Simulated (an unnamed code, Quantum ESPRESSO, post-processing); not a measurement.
# Gate doping of 1T-SnO2, 1 layer, part 4 of 7

Aim: where the induced charge goes and how the bands change when 1T-SnO2, 1 layer is doped by a gate.

Quantum ESPRESSO 7.5; plane-wave DFT, LDA, GBRV ultrasoft pseudopotentials; geometry by the unnamed code with PAW datasets.

So far. Step 3 (Self-consistent run: neutral sheet, no gate): The run needed 20 iterations to bring the estimated error under 1e-07 Ry. Step 6 (Band structure: neutral sheet, no gate): Along this path the valence top lies between K and Γ and the conduction bottom at Γ.

### 7. Self-consistent run: charge -0.018 e against a gate

gate = .true. adds a charged plate at zgate that balances tot_charge; a barrier (block_1 to block_2, block_height) keeps the electrons off it, and dipfield leaves the far side free of field. Negative tot_charge adds electrons. The total energies that the log prints beside a gate are not used here.

g1.in

```
&control
  prefix = 'g1'
  outdir = './out'
  pseudo_dir = './pseudo'
  calculation = 'scf'
  tprnfor = .true.
  tefield = .true.
  dipfield = .true.
  gate = .true.
/
&system
  ibrav = 0
  nat = 3
  ntyp = 2
  ecutwfc = 40
  ecutrho = 200
  occupations = 'smearing'
  smearing = 'fd'
  degauss = 0.004
  edir = 3
  emaxpos = 0.231812
  eopreg = 0.01
  eamp = 0.0
  zgate = 0.243812
  block = .true.
  block_1 = 0.159739
  block_2 = 0.327885
  block_height = 2.0
  tot_charge = -0.018
  nbnd = 19
/
&electrons
  conv_thr = 1e-07
  mixing_beta = 0.4
  electron_maxstep = 120
  mixing_mode = 'local-TF'
  startingpot = 'file'
/
ATOMIC_SPECIES
  O   15.9990  o_lda_v1.2.uspp.F.UPF
  Sn  118.7100  sn_lda_v1.4.uspp.F.UPF
CELL_PARAMETERS angstrom
  3.22729149304349 0.00000000000000 0.00000000000000
  -1.61364574652175 2.79491641839308 -0.00000000000000
  0.00000000000000 -0.00000000000000 23.78885438200000
ATOMIC_POSITIONS crystal
  O   0.666666666667 0.333333333333 0.457476550717
  Sn  0.000000000000 -0.000000000000 0.499999996073
  O   0.333333333333 0.666666666667 0.542523453210
K_POINTS automatic
  12 12 1 0 0 0
```

Launch:

```bash
> cp -r out/g0.save out/g1.save
> OMP_NUM_THREADS=1 mpirun -n 4 pw.x -nk 4 -in g1.in > g1.out
```

The log of the run:

```text
[banner, memory and clock lines left out]
Program PWSCF v.7.5 starts
[citation notice left out]

[...]
Message from routine setup:
[...]
bravais-lattice index     =            0
     lattice parameter (alat)  =       6.0987  a.u.
     unit-cell volume          =    1448.0286 (a.u.)^3
     number of atoms/cell      =            3
     number of atomic types    =            2
     number of electrons       =        26.02
     number of Kohn-Sham states=           19
     kinetic-energy cutoff     =      40.0000  Ry
     charge density cutoff     =     200.0000  Ry
     scf convergence threshold =      1.0E-07
     mixing beta               =       0.4000
     number of iterations used =            8  local-TF  mixing
     Exchange-correlation=  SLA  PZ   NOGX NOGC
                           (   1   1   0   0   0   0   0)

[...]
PseudoPot. # 1 for O  read from file:
     ./pseudo/o_lda_v1.2.uspp.F.UPF
     Pseudo is Ultrasoft + core correction, Zval =  6.0
     Generated by new atomic code, or converted to UPF format
     Using radial grid of  737 points,  5 beta functions with:
                l(1) =   0
                l(2) =   0
                l(3) =   1
                l(4) =   1
                l(5) =   2
     Q(r) pseudized with  8 coefficients,  rinner =    0.900   0.900   0.900
                                                       0.900   0.900

     PseudoPot. # 2 for Sn read from file:
     ./pseudo/sn_lda_v1.4.uspp.F.UPF
     Pseudo is Ultrasoft + core correction, Zval = 14.0
     Generated by new atomic code, or converted to UPF format
     Using radial grid of  891 points,  6 beta functions with:
                l(1) =   0
                l(2) =   0
                l(3) =   1
                l(4) =   1
                l(5) =   2
                l(6) =   2
     Q(r) pseudized with  8 coefficients,  rinner =    1.350   1.350   1.350
                                                       1.350   1.350

     atomic species   valence    mass     pseudopotential
     O                 6.00    15.99900     O ( 1.00)
     Sn               14.00   118.71000     Sn( 1.00)

      6 Sym. Ops. (no inversion) found

                                    s                        frac. trans.

      isym =  1     identity

 cryst.   s( 1) = (     1          0          0      )
                  (     0          1          0      )
                  (     0          0          1      )

 cart.    s( 1) = (  1.0000000 -0.0000000  0.0000000 )
                  (  0.0000000  1.0000000  0.0000000 )
                  (  0.0000000  0.0000000  1.0000000 )

      isym =  2     120 deg rotation - cryst. axis [0,0,1]

 cryst.   s( 2) = (     0          1          0      )
                  (    -1         -1          0      )
                  (     0          0          1      )

 cart.    s( 2) = ( -0.5000000 -0.8660254  0.0000000 )
                  (  0.8660254 -0.5000000  0.0000000 )
                  (  0.0000000  0.0000000  1.0000000 )

      isym =  3     120 deg rotation - cryst. axis [0,0,-1]

 cryst.   s( 3) = (    -1         -1          0      )
                  (     1          0          0      )
                  (     0          0          1      )

 cart.    s( 3) = ( -0.5000000  0.8660254  0.0000000 )
                  ( -0.8660254 -0.5000000  0.0000000 )
                  (  0.0000000  0.0000000  1.0000000 )

      isym =  4     inv. 180 deg rotation - cart. axis [1,0,0]

 cryst.   s( 4) = (    -1          0          0      )
                  (     1          1          0      )
                  (     0          0          1      )

 cart.    s( 4) = ( -1.0000000 -0.0000000  0.0000000 )
                  (  0.0000000  1.0000000  0.0000000 )
                  (  0.0000000  0.0000000  1.0000000 )

      isym =  5     inv. 180 deg rotation - cryst. axis [0,1,0]

 cryst.   s( 5) = (     1          1          0      )
                  (     0         -1          0      )
                  (     0          0          1      )

 cart.    s( 5) = (  0.5000000  0.8660254  0.0000000 )
                  (  0.8660254 -0.5000000  0.0000000 )
                  (  0.0000000  0.0000000  1.0000000 )

      isym =  6     inv. 180 deg rotation - cryst. axis [1,1,0]

 cryst.   s( 6) = (     0         -1          0      )
                  (    -1          0          0      )
                  (     0          0          1      )

 cart.    s( 6) = (  0.5000000 -0.8660254  0.0000000 )
                  ( -0.8660254 -0.5000000  0.0000000 )
                  (  0.0000000  0.0000000  1.0000000 )

[...]
number of k points=    19  Fermi-Dirac smearing, width (Ry)=  0.0040
[...]
Dense  grid:    69269 G-vectors     FFT dimensions: (  27,  27, 216)

     Smooth grid:    49609 G-vectors     FFT dimensions: (  25,  25, 192)

     Adding charged plate to compensate the charge of the system - add_gatefield
     see PRB 89, 245406 (2014), works only for 2D systems perpendicular to z
                                i.e. 3rd lattice vector is (0,0,c)

        prefactor of the potential in [Ha a.u.]:    -0.003511
               position of the gate within cell:     0.24381
         ion-gate + gate-gate contribution to the total energy:    -1.556234
                         gate-gate contribution:     0.000474

        Adding potential to prevent charge spilling into region of the gate
[...]
negative rho (up, down):  1.648E-03 0.000E+00

[...]
Dipole               -0.1446 Ry au,         -0.3676 Debye
[...]
total energy              =    -224.87125294 Ry
     estimated scf accuracy    <       0.00001983 Ry

     iteration #  6     ecut=    40.00 Ry     beta= 0.40
[...]
[...]
------------------
[...]
negative rho (up, down):  1.397E-03 0.000E+00

[...]
Dipole               -0.1430 Ry au,         -0.3634 Debye
[...]
total energy              =    -224.87124812 Ry
     estimated scf accuracy    <       0.00000957 Ry

[...]
iteration #  9     ecut=    40.00 Ry     beta= 0.40
[...]
[...]
------------------
[...]
negative rho (up, down):  4.792E-04 0.000E+00

[...]
Dipole               -0.1530 Ry au,         -0.3888 Debye
[...]
total energy              =    -224.87123432 Ry
     estimated scf accuracy    <       0.00000192 Ry

     iteration # 10     ecut=    40.00 Ry     beta= 0.40
[...]
[...]
------------------
[...]
negative rho (up, down):  3.853E-04 0.000E+00

[...]
Dipole               -0.1567 Ry au,         -0.3982 Debye
[...]
total energy              =    -224.87123399 Ry
     estimated scf accuracy    <       0.00000083 Ry

     iteration # 11     ecut=    40.00 Ry     beta= 0.40
[...]
[...]
------------------
[...]
negative rho (up, down):  3.630E-04 0.000E+00

[...]
Dipole               -0.1569 Ry au,         -0.3989 Debye
[...]
total energy              =    -224.87123407 Ry
     estimated scf accuracy    <       0.00000016 Ry

     iteration # 12     ecut=    40.00 Ry     beta= 0.40
[...]
[...]
------------------
[...]
negative rho (up, down):  3.049E-04 0.000E+00

[...]
Dipole               -0.1574 Ry au,         -0.4001 Debye
[...]
End of self-consistent calculation

          k = 0.0000 0.0000 0.0000 (  6163 PWs)   bands (ev):

   -25.3651 -25.1754 -25.1754 -24.9682 -24.9682 -23.1724 -21.3661  -9.1763
    -6.8180  -6.8180  -6.3600  -6.3600  -6.2249  -3.1478  -0.0634   2.6876
     3.0958   3.8005   3.8675

     occupation numbers
     1.0000   1.0000   1.0000   1.0000   1.0000   1.0000   1.0000   1.0000
     1.0000   1.0000   1.0000   1.0000   1.0000   0.9737   0.0000   0.0000
     0.0000   0.0000   0.0000

          k = 0.0000 0.0962 0.0000 (  6163 PWs)   bands (ev):

   -25.3393 -25.2251 -25.1599 -24.9846 -24.9690 -23.1223 -21.2605  -9.3239
    -7.1896  -7.0125  -6.6033  -6.2680  -6.0044  -2.7952   0.1877   2.8090
     3.2161   3.8164   3.9975

     occupation numbers
     1.0000   1.0000   1.0000   1.0000   1.0000   1.0000   1.0000   1.0000
     1.0000   1.0000   1.0000   1.0000   1.0000   0.0537   0.0000   0.0000
     0.0000   0.0000   0.0000

[...]
the Fermi energy is    -2.9513 ev

!    total energy              =    -224.87123403 Ry
     estimated scf accuracy    <       0.00000005 Ry
     smearing contrib. (-TS)   =      -0.00007655 Ry
     internal energy E=F+TS    =    -224.87115748 Ry

     The total energy is F=E-TS. E is the sum of the following terms:
     one-electron contribution =   -1584.70364035 Ry
     hartree contribution      =     799.25087240 Ry
     xc contribution           =     -56.88186006 Ry
     ewald contribution        =     619.01948939 Ry
     electric field correction =       0.00021500 Ry
     gate field correction     =      -1.55623387 Ry

     convergence has been achieved in  12 iterations

     negative rho (up, down):  3.049E-04 0.000E+00

     Forces acting on atoms (cartesian axes, Ry/au):

     atom    1 type  1   force =     0.00000000    0.00000000    0.01892501
     atom    2 type  2   force =     0.00000000    0.00000000    0.00514634
     atom    3 type  1   force =     0.00000000    0.00000000   -0.02407135
     The non-local contrib.  to forces
     atom    1 type  1   force =     0.00000000    0.00000000    0.94109192
     atom    2 type  2   force =     0.00000000   -0.00000000   -0.00765381
     atom    3 type  1   force =     0.00000000    0.00000000   -0.97927088
     The ionic contribution  to forces
     atom    1 type  1   force =    -0.00000000    0.00000000  -33.63755813
     atom    2 type  2   force =    -0.00000000    0.00000000   -0.00000311
     atom    3 type  1   force =     0.00000000   -0.00000000   33.63756124
     The local contribution  to forces
     atom    1 type  1   force =    -0.00000000    0.00000000   32.67935539
     atom    2 type  2   force =     0.00000000    0.00000000   -0.07319151
     atom    3 type  1   force =     0.00000000   -0.00000000  -32.72039679
     The core correction contribution to forces
     atom    1 type  1   force =    -0.00000000    0.00000000   -0.00431715
     atom    2 type  2   force =     0.00000000    0.00000000   -0.00022581
     atom    3 type  1   force =     0.00000000   -0.00000000    0.00458999
     The Hubbard contrib.    to forces
     atom    1 type  1   force =     0.00000000    0.00000000    0.00000000
     atom    2 type  2   force =     0.00000000    0.00000000    0.00000000
     atom    3 type  1   force =     0.00000000    0.00000000    0.00000000
     The SCF correction term to forces
     atom    1 type  1   force =     0.00000000   -0.00000000   -0.00013750
     atom    2 type  2   force =    -0.00000000   -0.00000000    0.00006430
     atom    3 type  1   force =    -0.00000000   -0.00000000    0.00012129

     Gate contribution to forces:
     atom    1 type  1   force =    -0.00000000    0.00000000    0.02412870
     atom    2 type  2   force =    -0.00000000    0.00000000    0.04793919
     atom    3 type  1   force =    -0.00000000    0.00000000    0.01696203

     Total force =     0.031049     Total SCF correction =     0.000194

[...]
```

Numbers from this step:

| Item | Value |
| --- | --- |
| Fermi energy | -2.951 eV |

The run needed 12 iterations to bring the estimated error under 1e-07 Ry.

### 8. Density by pp.x

g1.rho.in

```
&inputpp
  prefix = 'g1'
  outdir = './out'
  filplot = 'g1.rho.dat'
  plot_num = 0
/
```

Launch:

```bash
> OMP_NUM_THREADS=1 mpirun -n 4 pp.x -in g1.rho.in > g1.rho.out
```

Read from the output:

```
electrons by integration : 26.02 e
```

The density integrates to 26.018 electrons, as the 26.02 of the input ask.

### 9. Electrostatic potential

The potential should show the barrier, the kink at the plate, the step of the dipole correction and a flat far side.

g1.pot.in

```
&inputpp
  prefix = 'g1'
  outdir = './out'
  filplot = 'g1.pot.dat'
  plot_num = 11
/
```

Launch:

```bash
> OMP_NUM_THREADS=1 mpirun -n 4 pp.x -in g1.pot.in > g1.pot.out
```

The log of the run:

```text
[banner, memory and clock lines left out]
Program POST-PROC v.7.5 starts
[citation notice left out]

[...]
./out/g1.save/

[...]
negative rho (up, down):  3.049E-04 0.000E+00

     Adding external electric field

     Computed dipole along edir(3) :
        Dipole               -0.1574 Ry au,         -0.4001 Debye
        Dipole field         -0.0014 Ry au,

        Potential amp.        0.1216 Ry
        Total length         44.5049 bohr

     Calling punch_plot, plot_num =  11

     Adding external electric field

     Computed dipole along edir(3) :
        Dipole               -0.1574 Ry au,         -0.4001 Debye
        Dipole field         -0.0014 Ry au,

        Potential amp.        0.1216 Ry
        Total length         44.5049 bohr

     Writing data to file  g1.pot.dat
     Message from routine chdens:
     namelist plot not found or invalid, exiting
```

Hardware: 4 MPI ranks.

Electrostatic potential energy of an electron, with the sawtooth; zero at the Fermi level. Potential energy, planar mean against z:

z (Å), potential energy, planar mean (eV) and a bar from the least value:
```
        0        6.0 ##############
        1        6.0 ##############
        2        6.0 ##############
        3        6.0 ##############
        4       27.6 ###########################
        5       33.2 ##############################
        6       31.6 #############################
        7       32.0 #############################
        8        5.2 #############
        9        5.5 ##############
       10        4.8 #############
       11      -10.2 ####
       12      -17.7 
       13       -7.4 ######
       14        5.5 ##############
       15        6.0 ##############
       16        6.0 ##############
       17        6.0 ##############
       18        6.0 ##############
       19        6.0 ##############
       20        6.0 ##############
       21        6.0 ##############
       22        6.0 ##############
       23        6.0 ##############
```

### 10. Induced charge

The planar mean oscillates, so the rows of the table below give means over windows of 1 Å about each position, cut where the curve ends. Its maxima inside the range that stand out by 2 % of the span (Å: e/Å³): 10.2: 0.00131, 11.1: 0.00103, 12.7: 3.0e-4, 14.0: 4.2e-5. Its minima: 10.8: 4.0e-4, 11.8: -1.9e-4, 13.0: -8.5e-5.

Planar mean against z; means over each step:

```tsv
z (Å)	planar mean (e/Å³)
6	-1.1e-7
7	-2.5e-6
8	6.0e-6
9	2.3e-4
10	0.00103
11	6.2e-4
12	2.6e-6
13	6.2e-5
14	3.6e-5
15	1.3e-5
16	1.7e-6
17	1.6e-7
18	1.5e-8
```

Running integral, electrons below z against z:

```tsv
z (Å)	running integral, electrons below z (e/Å²)
6	-2.8e-8
7	-7.1e-7
8	-5.5e-6
9	6.6e-5
10	7.3e-4
11	0.00161
12	0.00183
13	0.00195
14	0.00196
15	0.00199
16	0.00200
17	0.00200
18	0.00200
19	0.00200
20	0.00200
21	0.00200
22	0.00200
23	0.00200
```

(Part 4 of 7 ends here.)

[Logs are printed without paths, hosts, clocks, repeated set-up lines and the standing remarks that a program may print on its own settings, such as how far it seeks lower states.]

[Hosts, paths, dates, database ids (printed as entryN), source tags and the programs' standing remarks are cut or masked in the printed files.]

[Maps of the electrostatic potential energy from the unnamed code leave out the sawtooth potential of an applied field or a dipole correction, so their vacuum need not be flat; planar profiles and work functions include it.]
